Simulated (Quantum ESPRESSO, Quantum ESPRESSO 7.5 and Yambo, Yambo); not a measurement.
**Excitons of WS2 (2H monolayer) on ever denser meshes**

Aim: follow the lowest exciton of WS2 (2H monolayer) as the mesh is refined.

Method: PBE and many-body steps on it, plane waves, in Quantum ESPRESSO 7.5 and Yambo 5.3.0.

Most raw output is cut from this account.

## (1) Starting point

The cell holds 3 atoms: 1 W and 2 S. Cell: a = 3.187 Å, b = 3.187 Å, c = 16.000 Å, α = 90.0°, β = 90.0°, γ = 120.0°. Vacuum lies along c.

The structure was relaxed with PBE. The runs that relaxed it are not among those shown. Spin-orbit coupling is left out unless a step names it.

## (2) Empty states on the mesh, 9×9×1 mesh, 109 bands

This step: Quantum ESPRESSO 7.5; DFT, PBE, plane waves, norm-conserving pseudopotentials.

The sums over transitions need many empty states on a uniform mesh; this step solves for them.

Input file pw.in:

```
&control
  calculation = 'nscf'
  prefix = 'x'
  outdir = 'o'
  pseudo_dir = 'pseudo'
/
&system
  ibrav = 0
  nat = 3
  ntyp = 2
  ecutwfc = 62.0
  nbnd = 109
  force_symmorphic = .true.
/
&electrons
  conv_thr = 1e-9
  electron_maxstep = 80
  diago_full_acc = .true.
  diago_thr_init = 5e-6
/
ATOMIC_SPECIES
  W 183.84 W.upf
  S 32.06 S.upf
CELL_PARAMETERS angstrom
  3.1869307851 0.0000000002 0.0000000000
  -1.5934653927 2.7599630198 0.0000000000
  0.0000000000 0.0000000000 16.0000000000
ATOMIC_POSITIONS crystal
  W 0.3333333333 0.6666666667 0.5000000000
  S 0.6666666667 0.3333333333 0.5982130861
  S 0.6666666667 0.3333333333 0.4017869139
K_POINTS automatic
  9 9 1 0 0 0
```

Command:

```console
$ OMP_NUM_THREADS=1 mpirun -n 16 pw.x -nk 4 -in pw.in > pw.out
```

Wall time 6.9 s (16 MPI ranks of Arm Neoverse V2, shared host); peak memory 1 GiB.

This step gave:

- gap: 1.811 eV
- k of the valence top: 0.3333, 0.3333, 0
- k of the conduction bottom: 0.3333, 0.3333, 0
- least direct gap: 1.811 eV
- k points computed: 12
- lowest point of the top converged band, above the valence top: 42.54 eV

On this mesh the gap is 1.811 eV.

The density comes from a self-consistent run that is not shown.

## (3) Conversion and set-up

This step: Yambo 5.3.0; conversion and set-up on PBE, plane waves, norm-conserving pseudopotentials.

The states are converted to the many-body program's format and the q mesh is built.

Command:

```console
$ (cd o/x.save; p2y > p2y.log; mv SAVE ../..); yambo > setup.log
```

## (4) Screening and self-energy, 9×9×1 mesh, 109 bands, screening to 129.3 eV

Now the one-shot GW correction: screening in the RPA, then the self-energy of the levels asked for.

This step: G0W0 on PBE, plane waves, norm-conserving pseudopotentials.

Input file gw1.in:

```
HF_and_locXC
gw0
dyson
ppa
em1d
rim_cut
rim_w
RandQpts= 3000000
RandGvec= 100 RL
CUTGeo= "slab z"
RandGvecW= 9 RL
EXXRLvcs= 62 Ry
VXCRLvcs= 248 Ry
Chimod= "HARTREE"
% BndsRnXp
 1 | 109 |
%
NGsBlkXp= 9.5 Ry
% LongDrXp
 1 | 1 | 0 |
%
% GbndRnge
 1 | 109 |
%
DysSolver= "n"
ExtendOut
PPAPntXp= 27.21138 eV
% QPkrange
 12 | 12 | 12 | 15 |
 1 | 1 | 12 | 15 |
%
```

Command:

```console
$ OMP_NUM_THREADS=2 mpirun -n 8 yambo -F gw1.in -J gw1 -C gw1 > gw1.log
```

This step gave:

```
G0W0 gap on the points computed              : 2.864 eV
starting gap on the mesh                     : 1.811 eV
k of the valence top                         : 0.3333, 0.3333, 0
k of the conduction bottom                   : 0.3333, 0.3333, 0
least direct G0W0 gap on the computed points : 2.864 eV
```

The gap on the mesh goes from 1.81 eV to 2.86 eV, a correction of +1.05 eV.

The gap opens by 1.052 eV; the next steps shift the empty bands rigidly by 1.052 eV. The exciton steps add spin-orbit coupling, which this shift does not hold.

## (5) Empty states on the mesh, 9×9×1 mesh, 58 bands

This step: Quantum ESPRESSO 7.5; DFT, PBE with spin-orbit coupling, plane waves, norm-conserving pseudopotentials.

Changes to pw.in since step 2:

```diff
@@ -11,4 +11,6 @@
   ecutwfc = 62.0
-  nbnd = 109
+  nbnd = 58
   force_symmorphic = .true.
+  noncolin = .true.
+  lspinorb = .true.
 /
```

Command:

```console
$ OMP_NUM_THREADS=1 mpirun -n 16 pw.x -nk 4 -in pw.in > pw.out
```

Wall time 6.6 s (16 MPI ranks); peak memory 1.2 GiB.

This step gave:

| Property | Result |
| --- | --- |
| gap | 1.555 eV |
| k of the valence top | 0.3333, 0.3333, 0 |
| k of the conduction bottom | 0.3333, 0.3333, 0 |
| least direct gap | 1.555 eV |
| k points computed | 12 |
| lowest point of the top converged band, above the valence top | 12.28 eV |

On this mesh the gap is 1.555 eV.

The density comes from a self-consistent run that is not shown, made with spin-orbit coupling and fully relativistic files.

## (6) Conversion and set-up

This step: Yambo 5.3.0; conversion and set-up on PBE with spin-orbit coupling, plane waves, norm-conserving pseudopotentials.

Command:

```console
$ (cd o/x.save; p2y > p2y.log; mv SAVE ../..); yambo > setup.log
```

## (7) Excitons

Light makes an electron and a hole together. The Bethe-Salpeter equation adds their screened attraction and their exchange, in a window of bands around the gap.

This step: Bethe-Salpeter equation on PBE with a scissors shift with spin-orbit coupling, plane waves, norm-conserving pseudopotentials.

Input file bse2.in:

```
optics
bss
bse
em1s
dipoles
rim_cut
rim_w
RandQpts= 3000000
RandGvec= 100 RL
CUTGeo= "slab z"
RandGvecW= 9 RL
Chimod= "HARTREE"
BSKmod= "SEX"
BSEmod= "resonant"
BSSmod= "d"
BSENGexx= 20 Ry
BSENGBlk= 4 Ry
% BSEQptR
 1 | 1 |
%
% BSEBands
 23 | 32 |
%
% BEnRange
 0 | 5 | eV
%
% BDmRange
 0.05 | 0.05 | eV
%
BEnSteps= 101
% BLongDir
 1 | 0 | 0 |
%
% BndsRnXs
 9 | 58 |
%
NGsBlkXs= 4 Ry
% LongDrXs
 1 | 1 | 0 |
%
% KfnQP_E
 1.052 | 1.0 | 1.0 |
%
WRbsWF
FFTGvecs= 30 Ry
```

Command:

```console
$ OMP_NUM_THREADS=4 mpirun -n 4 yambo -F bse2.in -J bse2 -C bse2 > bse2.log
```

This step gave:

```
transitions in the window                                      : 1944
direct gap of the transition levels                            : 2.607 eV
lowest state                                                   : 1.866 eV
first strong exciton (over a fiftieth of the strongest listed) : 1.911 eV
binding of the lowest state below the direct gap               : 0.7415 eV
```

The lowest state lies at 1.866 eV, 0.742 eV under the direct gap.

Lines within 3 meV are set at the lowest of them, and the highest group, which the list may cut short, is left out. Lines of the exciton spectrum (strongest = 100):

```tsv
position (eV)	lines merged	strength, relative
1.866	2	0.0
1.911	2	78
2.304	2	50
2.324	2	0.0
2.641	1	0.0
2.651	1	0.0
2.705	2	0.0
2.712	2	0.0
2.725	2	100
2.768	2	0.0
2.785	1	0.0
2.797	2	0.0
2.800	2	13
```

The Im polarisability of the sheet has structure finer than the step of the table below, so its rows give means over 0.2 eV, whole bins alone (the curve runs from 0 to 5 eV). Peaks (eV: height): BSE 1.90: 13.3, 2.30: 9.62, 3.05: 39.5, 3.45: 21.2, 4.30: 14.5; no electron-hole interaction 2.65: 12.3, 3.05: 7.65, 3.80: 33.6, 4.10: 20.0, 4.30: 23.7.

Sheet polarisability (bohr); field along x; broadening 0.05 eV; transition window only. Limits: finite bands, cutoff and mesh; exciton not shown settled in the k mesh. The Im polarisability of the sheet by photon energy; means over each step:

```tsv
photon energy (eV)	BSE	no electron-hole interaction
0.2	0.0736	0.0423
0.4	0.0861	0.0474
0.6	0.103	0.0535
0.8	0.126	0.0610
1.0	0.159	0.0704
1.2	0.213	0.0825
1.4	0.318	0.0987
1.6	0.629	0.121
1.8	4.29	0.156
2.0	5.61	0.214
2.2	3.82	0.344
2.4	4.36	0.884
2.6	6.30	6.92
2.8	20.3	2.37
3.0	30.7	4.67
3.2	17.8	1.95
3.4	17.3	2.71
3.6	16.3	18.1
3.8	9.49	27.5
4.0	9.83	16.1
4.2	11.1	19.0
4.4	12.9	16.5
4.6	6.76	11.9
4.8	6.05	9.75
```

## (8) Empty states on the mesh, 12×12×1 mesh, 58 bands

This step: Quantum ESPRESSO 7.5; DFT, PBE with spin-orbit coupling, plane waves, norm-conserving pseudopotentials.

Changes to pw.in since step 5:

```diff
@@ -34,2 +34,2 @@
 K_POINTS automatic
-  9 9 1 0 0 0
+  12 12 1 0 0 0
```

Command:

```console
$ OMP_NUM_THREADS=1 mpirun -n 16 pw.x -nk 4 -in pw.in > pw.out
```

Wall time 11 s (16 MPI ranks); peak memory 1.2 GiB; 2.8 min of CPU time.

Numbers from this step:

```
gap                                                           : 1.555 eV
k of the valence top                                          : 0.3333, 0.3333, 0
k of the conduction bottom                                    : 0.3333, 0.3333, 0
least direct gap                                              : 1.555 eV
k points computed                                             : 19
lowest point of the top converged band, above the valence top : 12.11 eV
```

On this mesh the gap is 1.555 eV.

## (9) Conversion and set-up

This step: Yambo 5.3.0; conversion and set-up on PBE with spin-orbit coupling, plane waves, norm-conserving pseudopotentials.

Command:

```console
$ (cd o/x.save; p2y > p2y.log; mv SAVE ../..); yambo > setup.log
```

## (10) k mesh (12×12×1)

This step: Bethe-Salpeter equation on PBE with a scissors shift with spin-orbit coupling, plane waves, norm-conserving pseudopotentials.

bse3.in, as its differences from bse2.in of step 7:

```diff
@@ -21,3 +21,3 @@
 % BSEBands
- 23 | 32 |
+ 23 | 30 |
 %
```

Command:

```console
$ OMP_NUM_THREADS=4 mpirun -n 4 yambo -F bse3.in -J bse3 -C bse3 > bse3.log
```

This step gave:

| Item | Value |
| --- | --- |
| transitions in the window | 2304 |
| direct gap of the transition levels | 2.607 eV |
| lowest state | 1.957 eV |
| first strong exciton (over a fiftieth of the strongest listed) | 2.001 eV |
| binding of the lowest state below the direct gap | 0.6508 eV |

The lowest state lies at 1.957 eV, 0.651 eV under the direct gap.

The window of bands is narrower than in the first exciton run, so this row is not like for like with it.

## (11) Empty states on the mesh, 15×15×1 mesh, 58 bands

This step: Quantum ESPRESSO 7.5; DFT, PBE with spin-orbit coupling, plane waves, norm-conserving pseudopotentials.

Changes to pw.in since step 8:

```diff
@@ -34,2 +34,2 @@
 K_POINTS automatic
-  12 12 1 0 0 0
+  15 15 1 0 0 0
```

Command:

```console
$ OMP_NUM_THREADS=1 mpirun -n 16 pw.x -nk 4 -in pw.in > pw.out
```

The job ended after 14 s (16 MPI ranks; peak memory 1.2 GiB; 3.7 min of CPU time).

This step gave:

| Quantity | Value |
| --- | --- |
| gap | 1.555 eV |
| k of the valence top | 0.3333, 0.3333, 0 |
| k of the conduction bottom | 0.3333, 0.3333, 0 |
| least direct gap | 1.555 eV |
| k points computed | 27 |
| lowest point of the top converged band, above the valence top | 12.16 eV |

On this mesh the gap is 1.555 eV.

## (12) Conversion and set-up

This step: Yambo 5.3.0; conversion and set-up on PBE with spin-orbit coupling, plane waves, norm-conserving pseudopotentials.

Command:

```console
$ (cd o/x.save; p2y > p2y.log; mv SAVE ../..); yambo > setup.log
```

## (13) k mesh (15×15×1)

This step: Bethe-Salpeter equation on PBE with a scissors shift with spin-orbit coupling, plane waves, norm-conserving pseudopotentials.

bse4.in is the same as bse3.in of step 10.

Command:

```console
$ OMP_NUM_THREADS=4 mpirun -n 4 yambo -F bse4.in -J bse4 -C bse4 > bse4.log
```

This step gave:

```
transitions in the window                                      : 3600
direct gap of the transition levels                            : 2.607 eV
lowest state                                                   : 2.018 eV
first strong exciton (over a fiftieth of the strongest listed) : 2.066 eV
binding of the lowest state below the direct gap               : 0.5892 eV
```

The lowest state lies at 2.018 eV, 0.589 eV under the direct gap.

Sheet polarisability (bohr); field along x; broadening 0.05 eV; transition window only. Limits: finite bands, cutoff and mesh; exciton not shown settled in the k mesh. Im polarisability of the sheet against photon energy; read off at these points:

```tsv
photon energy (eV)	BSE	no electron-hole interaction
0.00	0.0526	0.0323
0.15	0.0583	0.0350
0.35	0.0677	0.0391
0.50	0.0764	0.0427
0.70	0.0911	0.0484
0.85	0.105	0.0536
1.05	0.131	0.0619
1.20	0.158	0.0695
1.40	0.213	0.0825
1.55	0.283	0.0950
1.70	0.416	0.111
1.90	1.10	0.142
2.05	8.28	0.177
2.25	1.96	0.265
2.40	6.52	0.436
2.45	14.9	0.569
2.60	5.69	3.28
2.75	18.5	1.35
2.80	32.6	1.13
2.95	23.7	2.24
3.00	23.8	4.25
3.10	11.8	12.4
3.30	21.8	3.69
3.35	23.4	6.23
3.45	14.7	7.24
3.50	19.3	5.40
3.60	14.2	12.8
3.80	10.6	24.6
3.95	9.57	14.2
4.15	6.77	16.3
4.30	6.28	17.2
4.50	6.25	10.3
4.65	4.71	14.5
4.85	1.95	7.49
5.00	1.88	7.60
```

The window of bands is narrower than in the first exciton run, so this row is not like for like with it.

## (14) Empty states on the mesh, 18×18×1 mesh, 58 bands

This step: Quantum ESPRESSO 7.5; DFT, PBE with spin-orbit coupling, plane waves, norm-conserving pseudopotentials.

Changes to pw.in since step 11:

```diff
@@ -34,2 +34,2 @@
 K_POINTS automatic
-  15 15 1 0 0 0
+  18 18 1 0 0 0
```

Command:

```console
$ OMP_NUM_THREADS=1 mpirun -n 16 pw.x -nk 4 -in pw.in > pw.out
```

It took 20 s on 16 MPI ranks; peak memory 1.2 GiB.

Numbers from this step:

```
gap                                                           : 1.555 eV
k of the valence top                                          : 0.3333, 0.3333, 0
k of the conduction bottom                                    : 0.3333, 0.3333, 0
least direct gap                                              : 1.555 eV
k points computed                                             : 37
lowest point of the top converged band, above the valence top : 12.11 eV
```

On this mesh the gap is 1.555 eV.

## (15) Conversion and set-up

This step: Yambo 5.3.0; conversion and set-up on PBE with spin-orbit coupling, plane waves, norm-conserving pseudopotentials.

Command:

```console
$ (cd o/x.save; p2y > p2y.log; mv SAVE ../..); yambo > setup.log
```

## (16) k mesh (18×18×1)

This step: Bethe-Salpeter equation on PBE with a scissors shift with spin-orbit coupling, plane waves, norm-conserving pseudopotentials.

bse5.in is the same as bse4.in of step 13.

Command:

```console
$ OMP_NUM_THREADS=4 mpirun -n 4 yambo -F bse5.in -J bse5 -C bse5 > bse5.log
```

Numbers from this step:

| Item | Value |
| --- | --- |
| transitions in the window | 5184 |
| direct gap of the transition levels | 2.607 eV |
| lowest state | 2.056 eV |
| first strong exciton (over a fiftieth of the strongest listed) | 2.110 eV |
| binding of the lowest state below the direct gap | 0.5510 eV |

The lowest state lies at 2.056 eV, 0.551 eV under the direct gap.

Sheet polarisability (bohr); field along x; broadening 0.05 eV; transition window only. Limits: finite bands, cutoff and mesh; exciton not shown settled in the k mesh. The Im polarisability of the sheet by photon energy; read off at these points:

```tsv
photon energy (eV)	BSE	no electron-hole interaction
0.00	0.0521	0.0322
0.15	0.0578	0.0349
0.35	0.0670	0.0390
0.50	0.0756	0.0426
0.70	0.0900	0.0483
0.85	0.104	0.0534
1.05	0.129	0.0617
1.20	0.155	0.0693
1.40	0.207	0.0821
1.55	0.271	0.0945
1.70	0.385	0.110
1.90	0.852	0.140
2.05	4.14	0.174
2.10	9.00	0.189
2.25	2.51	0.254
2.40	9.07	0.399
2.50	12.1	0.699
2.60	4.84	2.45
2.75	17.8	1.32
2.80	30.1	1.37
2.95	22.5	7.05
3.00	23.0	11.6
3.10	17.5	3.52
3.30	15.1	9.24
3.40	24.1	6.41
3.45	19.7	6.52
3.60	15.0	14.5
3.80	11.9	19.8
3.95	8.69	18.7
4.15	7.05	17.3
4.30	7.27	18.6
4.50	6.34	14.0
4.65	4.50	14.0
4.85	2.46	8.01
5.00	1.65	7.88
```

The window of bands is narrower than in the first exciton run, so this row is not like for like with it.

## (17) Spectrum in a wider window

Input file bse6.in:

```
optics
bss
bse
em1s
dipoles
rim_cut
rim_w
RandQpts= 3000000
RandGvec= 100 RL
CUTGeo= "slab z"
RandGvecW= 9 RL
Chimod= "HARTREE"
BSKmod= "SEX"
BSEmod= "resonant"
BSSmod= "h"
BSENGexx= 20 Ry
BSENGBlk= 4 Ry
% BSEQptR
 1 | 1 |
%
% BSEBands
 21 | 32 |
%
% BEnRange
 0 | 8 | eV
%
% BDmRange
 0.1 | 0.1 | eV
%
BEnSteps= 161
% BLongDir
 1 | 0 | 0 |
%
% BndsRnXs
 9 | 58 |
%
NGsBlkXs= 4 Ry
% LongDrXs
 1 | 1 | 0 |
%
% KfnQP_E
 1.052 | 1.0 | 1.0 |
%
BSHayTrs= -0.02
FFTGvecs= 30 Ry
```

Command:

```console
$ OMP_NUM_THREADS=4 mpirun -n 4 yambo -F bse6.in -J bse6,bse5_W -C bse6 > bse6.log
```

This step gave:

```yaml
transitions_in_the_window: 11664
direct_gap_of_the_transition_levels: 2.607 eV
```

## (18) The runs together

```tsv
run	mesh	transitions	broadening (eV)	direct gap (eV)	lowest state (eV)	binding (eV)	tallest peak (eV)	height
excitons	9×9×1	1944	0.05	2.607	1.866	0.742	3.05	39.5
k mesh (12×12×1)	12×12×1	2304	0.05	2.607	1.957	0.651	2.85	32.1
k mesh (15×15×1)	15×15×1	3600	0.05	2.607	2.018	0.589	2.80	32.6
k mesh (18×18×1)	18×18×1	5184	0.05	2.607	2.056	0.551	2.80	30.1
spectrum in a wider window	18×18×1	11664	0.1	2.607	-	-	2.95	24.4
```

## (19) What came out

```yaml
excitons: lowest state 1.866 eV (not settled in the k mesh)
k_mesh_12x12x1: lowest state 1.957 eV (not settled in the k mesh)
k_mesh_15x15x1: lowest state 2.018 eV (not settled in the k mesh)
k_mesh_18x18x1: lowest state 2.056 eV (not settled in the k mesh)
spectrum_in_a_wider_window: tallest peak 3.0 eV
```

In words: On the 9×9×1 mesh the lowest exciton lies at 1.866 eV, 0.742 eV below the direct gap. That state is dark or weak; the first strong one lies at 1.911 eV. Bindings below are those of the lowest state. The binding falls with the mesh: 0.65 eV on 12×12×1, 0.59 eV on 15×15×1 and 0.55 eV on 18×18×1. A line in one over the number of k points through the two densest ends at 0.46 eV, a rough limit. k mesh (12×12×1), against «excitons (9×9×1)»: the lowest state moves by +0.091 eV (keys changed: BSEBands, the mesh and the band window). k mesh (15×15×1), against «k mesh (12×12×1)»: the lowest state moves by +0.062 eV. k mesh (18×18×1), against «k mesh (15×15×1)»: the lowest state moves by +0.038 eV. Spectrum in a wider window, against «k mesh (18×18×1)»: the tallest peak goes from 2.80 eV to 2.95 eV (keys changed: BSEBands, BSSmod, broadening, BEnSteps, BEnRange, BSHayTrs, BDmRange and the band window). Lines within a few meV of each other can be one level split by numerical noise, or distinct levels. Screening is static and electronic alone, and only transitions inside the band window count.

[Paths, hosts, dates, memory and timing lines, banners, echoed tables and standing remarks are left out of the program output.]

[Logs are printed without paths, hosts, clocks, repeated set-up lines and the standing remarks that a program may print on its own settings, such as how far it seeks lower states.]

[Runs of the session that timed out or met a known fault of the program may be left out.]

[Hosts, paths, dates, database ids (printed as entryN), source tags and the programs' standing remarks are cut or masked in the printed files.]
